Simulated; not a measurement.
# Collinear magnetic orders of 1 ML Co on Pd(111), hcp site, 4 substrate layers, part 2 of 2

Wanted: the moments of 1 ML Co on Pd(111), hcp site, 4 substrate layers and the energy of each order that was tried.

Plane-wave spin-polarised DFT; first run at PBEsol; each input names its own settings.

So far: The starting structure; A first, coarse relaxation; Relaxing the structure.

### Step 4. Start 1: ferro +

Level of this step: PBEsol; plane-wave spin-polarised DFT, collinear, default PAW files, self-consistent single point.

The first start has every moment pointing the same way.

input.yaml

```yaml
crystal:
  lattice:
    - [2.75276691, -2.9e-07, 0.0]
    - [-1.37638321, 2.38396622, 0.0]
    - [0.0, 0.0, 22.833802]
  atoms:
    - { symbol: Pd, position: [0.0, 0.0, 0.3081453] }
    - { symbol: Pd, position: [0.66666667, 0.33333333, 0.40607463] }
    - { symbol: Pd, position: [0.33333333, 0.66666667, 0.50388803] }
    - { symbol: Pd, position: [0.0, 0.0, 0.60309325] }
    - { symbol: Co, position: [0.33333333, 0.66666667, 0.68909179], spin: 2.0 }
magnetization:
  spin_polarized: true
kpoints:
  mp_grid: { grid: [16, 16, 1] }
hamiltonian:
  xc: pbesol
scf:
  occupations: { method: fermi_dirac, width: 0.1 }
  lower_state_search: "off"
checkpoint:
  write: ground.run
  compress: false
  write_wavefunctions: false
  write_every: 100000
```

The run is started by

```
dft run input.yaml --threads 4 --pin off --max-ram 8192MiB --backend cpu --events-out ev --progress --plain --runs-dir out
```

Numbers of over 12 decimals in the logs are rounded to 6 here.

The log of the run:

```text
[...]
Crystal: 5 atoms, lattice volume = 149.847 Å³
Basis set: ecut = 420 eV, 2927 PW (Γ)
Bands: 55, of which v1, the nominal top of the filled ones, is band 45 counted from 1 (44 counted from 0)
Symmetry: 6 space group operations
[...]
k-points: 30 of 256 (time reversal used)
[...]
Starting moments: Σ|m| = 2 μB on 1 of 5 sites
[...]
SCF iter   1: F=—  HF=-32734.602147 eV  |F-HF|=—  |Δ(HF+E_count)|=         —  Δρ=1.90e-1 (↑9.31e-2 ↓1.90e-1)  dr2=4.92e2  dr2_m=6.02e0  M=0.116 μB ∫|m|=0.185 μB  β_m=0.30  ethr=3.10e-3  ⟨swp⟩=8.6  Hψ=14073  notcnv=0  defer=12
[...]
SCF iter  30: F=-32717.675163 eV  HF=-32717.675163 eV  |F-HF|=2.68e-9  |Δ(HF+E_count)|=   9.10e-9  Δρ=1.00e-6 (↑4.17e-7 ↓1.00e-6)  dr2=3.12e-9  dr2_m=2.48e-10  M=2.544 μB ∫|m|=2.769 μB  ethr=1.12e-10  ⟨swp⟩=2.0  Hψ=5228  notcnv=0
SCF 1 converged in 30 iterations: F = -32717.675163 eV  dr2 = 3.12e-9
[...]
SCF converged after 30 iterations
Magnetization: 2.5437 μB (45.7719 up, 43.2281 down)
Absolute magnetization: 2.7689 μB (∫|ρ↑−ρ↓|, with the PAW one-centre terms)
[...]
Per-site moments (μB) at R_I (Å): [(0.024144, 1.131638), (0.056178, 1.130748), (0.135338, 1.130748), (0.347817, 1.042077), (2.063513, 1.042077)]
Free energy (F): -32717.675163 eV
[...]
Internal energy: -32717.398199 eV  (E = F + TS)
E sigma→0 (E₀):  -32717.536681 eV
Entropy (-TS):   -0.276964 eV (-55.393 meV/atom)
Fermi energy:    6.489966 eV
[...]
```

The job ended after 28 s (4 threads of Arm Neoverse V1, shared host; peak memory 0.65 GiB).

Reading the cycles: dr2 is the Hartree energy of the density residual (eV), the measure of convergence; HF is the Harris–Foulkes estimate of the energy, which meets the free energy F at convergence.

Site moment by atom:

```tsv
atom	site moment (μB)
Pd1	0.02
Pd2	0.06
Pd3	0.14
Pd4	0.35
Co5	2.06
```

The run ends ferromagnetic, with moments up to 2.06 μB.

### Step 5. Run 2 (antiferro q=(0,1/2,0) +−)

Wavevectors q are in fractions of the reciprocal vectors of the first cell as typed.

Now an order with opposed moments, at the same cutoff and smearing.

This order needs a doubled cell of 10 atoms.

input.yaml, the sections that differ from step 4:

```yaml
crystal:
  lattice:
    - [2.75276691, -2.9e-07, 0.0]
    - [-2.75276642, 4.76793244, 0.0]
    - [0.0, 0.0, 22.833802]
  atoms:
    - { symbol: Pd, position: [0.0, 0.0, 0.3081453] }
    - { symbol: Pd, position: [0.0, 0.5, 0.3081453] }
    - { symbol: Pd, position: [0.66666667, 0.166666665, 0.40607463] }
    - { symbol: Pd, position: [0.66666667, 0.666666665, 0.40607463] }
    - { symbol: Pd, position: [0.33333333, 0.333333335, 0.50388803] }
    - { symbol: Pd, position: [0.33333333, 0.833333335, 0.50388803] }
    - { symbol: Pd, position: [0.0, 0.0, 0.60309325] }
    - { symbol: Pd, position: [0.0, 0.5, 0.60309325] }
    - { symbol: Co, position: [0.33333333, 0.333333335, 0.68909179], spin: 2.0 }
    - { symbol: Co, position: [0.33333333, 0.833333335, 0.68909179], spin: -2.0 }
kpoints:
  mp_grid: { grid: [16, 8, 1] }
output:
  write_density: true
  write_potential: true
  elf: true
  volumetric_format: npy
# magnetization, hamiltonian, scf, checkpoint: as in step 4
```

The log of the run:

```text
[...]
Crystal: 10 atoms, lattice volume = 299.694 Å³
Basis set: ecut = 420 eV, 5851 PW (Γ)
Bands: 110, of which v1, the nominal top of the filled ones, is band 89 counted from 1 (88 counted from 0)
Symmetry: 2 space group operations
[...]
k-points: 41 of 128 (time reversal used)
[...]
Starting moments: Σ|m| = 4 μB on 2 of 10 sites
Starting magnetic order: antiferromagnet; a translation exchanges its spin sublattices: spin-degenerate at every k-point
[...]
SCF iter   1: F=—  HF=-65469.259115 eV  |F-HF|=—  |Δ(HF+E_count)|=         —  Δρ=1.49e-1 (↑1.49e-1 ↓1.49e-1)  dr2=9.84e2  dr2_m=1.18e1  M=0.000 μB ∫|m|=0.369 μB  β_m=0.30  ethr=3.10e-3  ⟨swp⟩=7.3  Hψ=18360  notcnv=0  defer=75
[...]
SCF iter  29: F=-65434.887301 eV  HF=-65434.887301 eV  |F-HF|=8.17e-9  |Δ(HF+E_count)|=   1.92e-7  Δρ=2.74e-6 (↑2.74e-6 ↓2.74e-6)  dr2=2.87e-8  dr2_m=9.27e-9  M=0.000 μB ∫|m|=4.333 μB  ethr=5.62e-11  ⟨swp⟩=13.5  Hψ=17767  notcnv=0
SCF 1 converged in 29 iterations: F = -65434.887301 eV  dr2 = 2.87e-8
[...]
WARN: The output density's exchange-correlation potential varies sharply where the density is thin. Do not read a vacuum level from v_tot or v_xc, or from such a field of the output density. On a cell that repeats whose density bears no net charge and no dipole along the vacuum's axis use v_es (v_loc + v_h of the components); under efield.dipole_correction with no amplitude use v_es + v_field, which holds any externa [...]
SCF converged after 29 iterations
Magnetization: 0.0000 μB (89.0000 up, 89.0000 down)
Absolute magnetization: 4.3364 μB (∫|ρ↑−ρ↓|, with the PAW one-centre terms)
[...]
Per-site moments (μB) at R_I (Å): [(-0.000231823, 1.131638), (0.000231823, 1.131638), (-0.011824, 1.130748), (0.011824, 1.130748), (0.0032716, 1.130748), (-0.0032716, 1.130748), (-0.065986, 1.042077), (0.065986, 1.042077), (1.903047, 1.042077), (-1.903047, 1.042077)]
Free energy (F): -65434.887301 eV
[...]
Internal energy: -65434.206542 eV  (E = F + TS)
E sigma→0 (E₀):  -65434.546922 eV
Entropy (-TS):   -0.680758 eV (-68.076 meV/atom)
Fermi energy:    6.497565 eV
[...]
--- Band table (eV; the first three rows and the last of 82) ---
  k-point 0 ↑: bands = [... 85 lower, 6.3335, 6.3391, 6.4100, 6.4960, 6.5730, 6.6185, 6.8013, 6.8354, ... 17 higher]
  k-point 1 ↑: bands = [... 85 lower, 6.2243, 6.3427, 6.3436, 6.3899, 6.3943, 6.5262, 6.6908, 6.8259, ... 17 higher]
  k-point 2 ↑: bands = [... 85 lower, 5.9778, 6.0107, 6.1418, 6.3074, 6.3530, 6.4320, 6.4651, 6.6376, ... 17 higher]
  k-point 40 ↓: bands = [... 85 lower, 6.4324, 6.6201, 6.6207, 6.7116, 6.9483, 7.9284, 8.4187, 8.9559, ... 17 higher]
```

The job ended after 1.9 min (4 threads; peak memory 2.6 GiB; 7.3 min of CPU time).

Site moment by atom:

```tsv
atom	site moment (μB)
Pd1	0.00
Pd2	0.00
Pd3	-0.01
Pd4	0.01
Pd5	0.00
Pd6	0.00
Pd7	-0.07
Pd8	0.07
Co9	1.90
Co10	-1.90
```

The run ends antiferromagnetic, with moments up to 1.90 μB, 46.3 meV an atom above the first run in free energy.

### Step 6. Ranking

Lowest of the starts tried; no proof of the ground state. Ranking, by row:

```tsv
typed order	final state	order kept	energy over the lowest (meV an atom)	energy (meV a magnetic atom)	largest moment (μB)	net moment (μB a cell)	atoms
ferro +	ferromagnetic	yes	0	0	2.064	2.544	5
antiferro q=(0,1/2,0) +-	antiferromagnetic	yes	46.3	231.5	1.903	0	10
```

### Step 7. Outcome

| Property | Result |
| --- | --- |
| lowest state found | ferromagnetic (typed ferro +) |
| largest site moment in that state | 2.06 μB |
| net moment a cell in that state | 2.54 μB |
| next state | antiferromagnetic, 232 meV a magnetic atom higher |

**Reading.** Of the runs that finished, the ferromagnetic state from the start «ferro +» lies lowest, with moments up to 2.06 μB, 232 meV a magnetic atom below the next, an antiferromagnetic state. The moment on Co5 and its copies runs from 1.90 to 2.06 μB over the orders, a modest change.

To bear in mind: Only free energies at a smearing of 0.1 eV are compared; with states at the Fermi level the differences shift at zero width. Only the starts of this study were tried; further patterns, canted and longer-period orders are not in the ranking. The self-consistent state leaves out spin–orbit coupling, though moments sit on 4d or 5d atoms. The program's own search for lower states was off in the run that this rests on.

[Logs and program files are shortened in this print: banners, set-up blocks, solver, clock and traceback lines can be left out without a mark of their own.]

[Logs are printed without paths, hosts, clocks, repeated set-up lines and the standing remarks that a program may print on its own settings, such as how far it seeks lower states.]

[Hosts, paths, dates, database ids (printed as entryN), source tags and the programs' standing remarks are cut or masked in the printed files.]

[Where a cell is said to come from a database of computed structures, the database is the Materials Project.]
